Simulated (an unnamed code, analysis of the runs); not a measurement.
# linear Ag chain: one bond drawn out, part 2 of 2

How fast does the current decay across a gap in a linear Ag chain?

unnamed code; DFT PBEsol, plane waves, PAW; relaxation of a chain's period (the session's first sound run).

So far, conductance of the junction (G₀): step 4 (the open system, stretch of the bond -0.2 Å) 0.996; step 5 (stretch of the bond 0.3 Å) 0.984; step 7 (stretch of the bond 0.7 Å) 0.889; step 8 (stretch of the bond 1.2 Å) 0.635; step 9 (stretch of the bond 1.8 Å) 0.293.

### Step 10. Conductance and thermopower from T(E)

This step: Landauer integrals over the computed T(E), interpolated linearly between its energies (analysis of the runs above).

This step gave:

| Item | Value |
| --- | --- |
| conductance at 300 K, interpolated from T(E) | 0.2925 G₀ |
| thermopower at 300 K | -0.6350 μV/K |
| Lorenz number over L0 | 0.9867 |

T(E) held rigid; rough near sharp steps of T(E). Table of conductance at 300 K by shift of the leads' level:

```tsv
shift of the leads' level (eV)	conductance at 300 K (G₀)
-1.15	0.00632
-1.05	0.0400
-1.00	0.0581
-0.90	0.0914
-0.85	0.110
-0.75	0.144
-0.70	0.156
-0.60	0.171
-0.55	0.178
-0.45	0.196
-0.40	0.207
-0.30	0.235
-0.25	0.250
-0.15	0.275
-0.10	0.284
0.00	0.292
0.05	0.292
0.15	0.287
0.20	0.282
0.30	0.274
0.35	0.271
0.45	0.267
0.50	0.268
0.60	0.272
0.65	0.276
0.75	0.288
0.80	0.295
0.90	0.311
0.95	0.320
1.05	0.340
1.10	0.350
1.20	0.370
1.25	0.379
1.35	0.398
1.40	0.408
1.50	0.426
1.55	0.434
1.65	0.452
```

T(E) held rigid; rough near sharp steps of T(E). Thermopower at 300 K against shift of the leads' level:

shift of the leads' level (eV), thermopower at 300 K (μV/K) and a bar from the least value:
```
    -1.15       -217 
    -1.00        -43 ########################
    -0.90        -29 ##########################
    -0.75        -14 ############################
    -0.60         -6 #############################
    -0.50         -7 #############################
    -0.35         -9 ############################
    -0.20         -7 #############################
    -0.10         -4 #############################
     0.05          1 ##############################
     0.20          2 ##############################
     0.30          2 ##############################
     0.45          0 ##############################
     0.60         -2 #############################
     0.70         -3 #############################
     0.85         -4 #############################
     1.00         -4 #############################
     1.10         -4 #############################
     1.25         -4 #############################
     1.40         -3 #############################
     1.50         -3 #############################
     1.65         -3 #############################
```

The two levels move by half the bias each and T(E) is held rigid. Table of current from the zero-bias T(E) by bias:

```tsv
bias (V)	current from the zero-bias T(E) (μA)
0.000	0
0.100	2.26
0.200	4.50
0.300	6.71
0.400	8.85
0.500	10.9
0.600	12.9
0.700	14.9
0.800	16.8
0.900	18.6
1.000	20.3
1.100	22.1
1.200	23.8
1.300	25.5
1.400	27.2
1.500	28.9
1.600	30.6
1.700	32.2
1.800	33.8
1.900	35.3
2.000	36.8
```

The thermopower is -0.635 μV/K. The Lorenz ratio is 0.99, where the Wiedemann-Franz law gives 1. Moving the level by up to 0.1 eV either way gives -3.8 to 1.5 μV/K.

### Step 11. The open system, stretch of the bond 2.5 Å

This step: DFT PBEsol, plane waves, PAW; transmission of a junction in a chain (unnamed code).

The bond is now opened by 2.5 Å, the other bonds kept.

The cell differs from the one that the last finished run ended in (c 32.950 → 33.650 Å).

input.yaml

```yaml
crystal:
  lattice:
    - [7.5, 0.0, 0.0]
    - [0.0, 7.5, 0.0]
    - [0.0, 0.0, 33.6497076544]
  atoms:
    - { symbol: Ag, position: [0.5, 0.5, 0.0] }
    - { symbol: Ag, position: [0.5, 0.5, 0.077142096] }
    - { symbol: Ag, position: [0.5, 0.5, 0.154284192] }
    - { symbol: Ag, position: [0.5, 0.5, 0.231426287] }
    - { symbol: Ag, position: [0.5, 0.5, 0.308568383] }
    - { symbol: Ag, position: [0.5, 0.5, 0.385710479] }
    - { symbol: Ag, position: [0.5, 0.5, 0.537147425] }
    - { symbol: Ag, position: [0.5, 0.5, 0.614289521] }
    - { symbol: Ag, position: [0.5, 0.5, 0.691431617] }
    - { symbol: Ag, position: [0.5, 0.5, 0.768573713] }
    - { symbol: Ag, position: [0.5, 0.5, 0.845715808] }
    - { symbol: Ag, position: [0.5, 0.5, 0.922857904] }
kpoints:
  mp_grid: { grid: [1, 1, 4] }
scf:
  occupations: { method: fermi_dirac, width: 0.05 }
hamiltonian:
  xc: pbesol
output:
  transmission:
    e_range: [-2, 2]
    de: 0.035
    kmesh: [1, 1]
    reduced_basis: true
    leads: [[11, 0]]
  dos: { projected: true, e_range: [-4, 3] }
  write_potential: true
  write_density: true
  volumetric_format: npy
```

Started as:

```bash
> dft run input.yaml --threads 4 --pin off --max-ram 8192MiB --backend cpu --events-out ev --progress --plain --runs-dir out
```

Run time: 43 s. Hardware: 4 threads of Arm Neoverse V2, shared host; peak memory 3.3 GiB.

The conductance is 0.0813 G₀, with 1 channel a spin open in the lead. The conductance is 0.28 times that of the last run that gave one. The lead's Hamiltonian steps by 4.8 meV, which the program lets pass, though it counts in the error estimate.

### Step 12. Transmission, stretch of the bond 3.3 Å

The bond is now opened by 3.3 Å, the other bonds kept.

The cell differs from the one that the last finished run ended in (c 33.650 → 34.450 Å).

input.yaml, the sections that differ from step 11:

```yaml
crystal:
  lattice:
    - [7.5, 0.0, 0.0]
    - [0.0, 7.5, 0.0]
    - [0.0, 0.0, 34.4497076544]
  atoms:
    - { symbol: Ag, position: [0.5, 0.5, 0.0] }
    - { symbol: Ag, position: [0.5, 0.5, 0.075350682] }
    - { symbol: Ag, position: [0.5, 0.5, 0.150701364] }
    - { symbol: Ag, position: [0.5, 0.5, 0.226052046] }
    - { symbol: Ag, position: [0.5, 0.5, 0.301402729] }
    - { symbol: Ag, position: [0.5, 0.5, 0.376753411] }
    - { symbol: Ag, position: [0.5, 0.5, 0.547895907] }
    - { symbol: Ag, position: [0.5, 0.5, 0.623246589] }
    - { symbol: Ag, position: [0.5, 0.5, 0.698597271] }
    - { symbol: Ag, position: [0.5, 0.5, 0.773947954] }
    - { symbol: Ag, position: [0.5, 0.5, 0.849298636] }
    - { symbol: Ag, position: [0.5, 0.5, 0.924649318] }
# kpoints, scf, hamiltonian, output: as in step 11
```

Run time: 44 s. Hardware: 4 threads; peak memory 3.4 GiB; 2.7 min of CPU time.

Table of transmission, one spin by energy, zero at the Fermi level:

energy (eV), transmission, one spin and a bar:
```
   -2.000     0.0001 
   -1.895     0.0000 
   -1.790     0.0000 
   -1.685     0.0000 
   -1.615     0.0000 
   -1.510     0.0000 
   -1.405     0.0000 
   -1.300     0.0000 
   -1.195     0.0000 
   -1.090     0.0009 
   -0.985     0.0023 #
   -0.915     0.0031 #
   -0.810     0.0048 ##
   -0.705     0.0062 ###
   -0.600     0.0070 ###
   -0.495     0.0078 ###
   -0.390     0.0093 ####
   -0.285     0.0113 #####
   -0.215     0.0128 ######
   -0.110     0.0147 ######
   -0.005     0.0158 #######
    0.100     0.0160 #######
    0.205     0.0159 #######
    0.310     0.0157 #######
    0.415     0.0159 #######
    0.485     0.0162 #######
    0.590     0.0172 #######
    0.695     0.0186 ########
    0.800     0.0206 #########
    0.905     0.0232 ##########
    1.010     0.0263 ###########
    1.115     0.0298 #############
    1.185     0.0323 ##############
    1.290     0.0364 ################
    1.395     0.0409 ##################
    1.500     0.0458 ####################
    1.605     0.0511 ######################
    1.710     0.0571 #########################
    1.815     0.0640 ############################
    1.885     0.0692 ##############################
```

The conductance is 0.0157 G₀, with 1 channel a spin open in the lead. The conductance is 0.19 times that of the last run that gave one. The lead's Hamiltonian steps by 4.9 meV, which the program lets pass, though it counts in the error estimate.

### Step 13. Transmission between the leads, stretch of the bond 4.2 Å

The bond is now opened by 4.2 Å, the other bonds kept.

The cell differs from the one that the last finished run ended in (c 34.450 → 35.350 Å).

input.yaml, the sections that differ from step 12:

```yaml
crystal:
  lattice:
    - [7.5, 0.0, 0.0]
    - [0.0, 7.5, 0.0]
    - [0.0, 0.0, 35.3497076544]
  atoms:
    - { symbol: Ag, position: [0.5, 0.5, 0.0] }
    - { symbol: Ag, position: [0.5, 0.5, 0.073432261] }
    - { symbol: Ag, position: [0.5, 0.5, 0.146864523] }
    - { symbol: Ag, position: [0.5, 0.5, 0.220296784] }
    - { symbol: Ag, position: [0.5, 0.5, 0.293729045] }
    - { symbol: Ag, position: [0.5, 0.5, 0.367161307] }
    - { symbol: Ag, position: [0.5, 0.5, 0.559406432] }
    - { symbol: Ag, position: [0.5, 0.5, 0.632838693] }
    - { symbol: Ag, position: [0.5, 0.5, 0.706270955] }
    - { symbol: Ag, position: [0.5, 0.5, 0.779703216] }
    - { symbol: Ag, position: [0.5, 0.5, 0.853135477] }
    - { symbol: Ag, position: [0.5, 0.5, 0.926567739] }
# kpoints, scf, hamiltonian, output: as in step 12
```

Wall time 44 s (4 threads); peak memory 3.5 GiB.

The conductance is 0.00234 G₀, with 1 channel a spin open in the lead. The conductance is 0.15 times that of the last run that gave one. The lead's Hamiltonian steps by 4.9 meV, which the program lets pass, though it counts in the error estimate.

### Step 14. The series together

Times are for 4 threads of Arm Neoverse V2, shared host. Results by setting:

```tsv
no.	stretch of the bond (Å)	conductance at 300 K (G₀)	time	memory (GiB)
1	-0.2	0.9956	33 s	3.1
2	0.3	0.9840	33 s	3.1
3	0.7	0.8886	45 s	3.1
4	1.2	0.6355	36 s	3.2
5	1.8	0.2926	38 s	3.3
6	2.5	0.08135	43 s	3.3
7	3.3	0.01574	44 s	3.4
8	4.2	0.002338	44 s	3.5
```

The runs together. Transmission against energy, zero at the Fermi level:

```tsv
energy (eV)	-0.2	0.3	1.2	1.8	3.3	4.2
-2.000	2.48	2.02	0.0857	0.00913	5.5e-5	3.1e-6
-1.790	0.792	0.646	0.0241	0.00228	1.1e-5	6.1e-7
-1.615	0.280	0.179	0.00234	8.5e-5	0	0
-1.405	0	0	0	0	0	0
-1.195	0	0	0	0	0	0
-0.985	0.896	0.814	0.199	0.0633	0.00230	2.8e-4
-0.810	0.962	0.923	0.359	0.126	0.00482	6.1e-4
-0.600	0.981	0.956	0.457	0.171	0.00697	9.1e-4
-0.390	0.990	0.971	0.524	0.209	0.00927	0.00126
-0.215	0.994	0.980	0.597	0.261	0.0128	0.00181
-0.005	0.996	0.984	0.637	0.294	0.0158	0.00234
0.205	0.996	0.984	0.621	0.282	0.0159	0.00246
0.415	0.996	0.982	0.599	0.267	0.0159	0.00259
0.590	0.996	0.982	0.599	0.271	0.0172	0.00292
0.800	0.997	0.984	0.622	0.294	0.0206	0.00371
1.010	0.998	0.987	0.659	0.332	0.0263	0.00500
1.185	0.998	0.989	0.691	0.367	0.0323	0.00648
1.395	0.999	0.991	0.724	0.407	0.0409	0.00875
1.605	0.999	0.992	0.751	0.444	0.0511	0.0117
1.815	0.999	0.993	0.777	0.483	0.0640	0.0158
```

### Step 15. The trend

This step: exponential fit of the tunnelling conductance (analysis of the runs above).

A straight line through the logarithm tests for exponential decay.

Conductance of the junction against stretch of one bond:

```tsv
stretch of one bond (Å)	conductance of the junction (G₀)
1.800	0.293
2.500	0.0813
3.300	0.0157
4.200	0.00234
```

Least-squares line through the logarithm of the conductance of the junction (ln values against stretch of one bond). The fit:

```tsv
slope	intercept	r.m.s. residual	points
-2.02	2.472	0.05689	4
```

By hand, from the two widest gaps: β = ln(0.0157 / 0.00234) / 0.9 Å = 2.12 per Å. With G ∝ exp(−2κd), κ = 1.059 Å⁻¹, and a flat barrier of ħ²κ²/2m = 3.81 eV·Å² × κ² = 4.28 eV would give it.

### Step 16. What came out

```
conductance, bond stretched by -0.2 Å      : 0.996 G₀
conductance, bond stretched by 0.3 Å       : 0.984 G₀
conductance, bond stretched by 0.7 Å       : 0.889 G₀
conductance, bond stretched by 1.2 Å       : 0.635 G₀
conductance, bond stretched by 1.8 Å       : 0.293 G₀
conductance, bond stretched by 2.5 Å       : 0.0813 G₀
conductance, bond stretched by 3.3 Å       : 0.0157 G₀
conductance, bond stretched by 4.2 Å       : 0.00234 G₀
mean slope of −ln G over the 4 widest gaps : 2.02 per Å, one decade in 1.14 Å
```

What this shows: The conductance falls from 0.996 G₀ to 0.00234 G₀ as the bond goes from -0.2 to 4.2 Å of stretch. If the last points tunnel through a flat barrier, the slope of 2.02 per Å, fitted over the 4 widest gaps, answers to an apparent barrier of 3.9 eV; this is no work function, since the chain's confinement and orbital character enter. The other bonds were kept at the relaxed length, so the jump to contact of a real chain is absent. Transport is coherent and elastic here: the atoms are frozen, so scattering by vibrations plays no part. The lead's cell of one atom keeps the chain straight and evenly spaced; a zigzag or dimerised form may lie lower.

[Logs are printed without paths, hosts, clocks, repeated set-up lines and the standing remarks that a program may print on its own settings, such as how far it seeks lower states.]

[Hosts, paths, dates, database ids (printed as entryN), source tags and the programs' standing remarks are cut or masked in the printed files.]
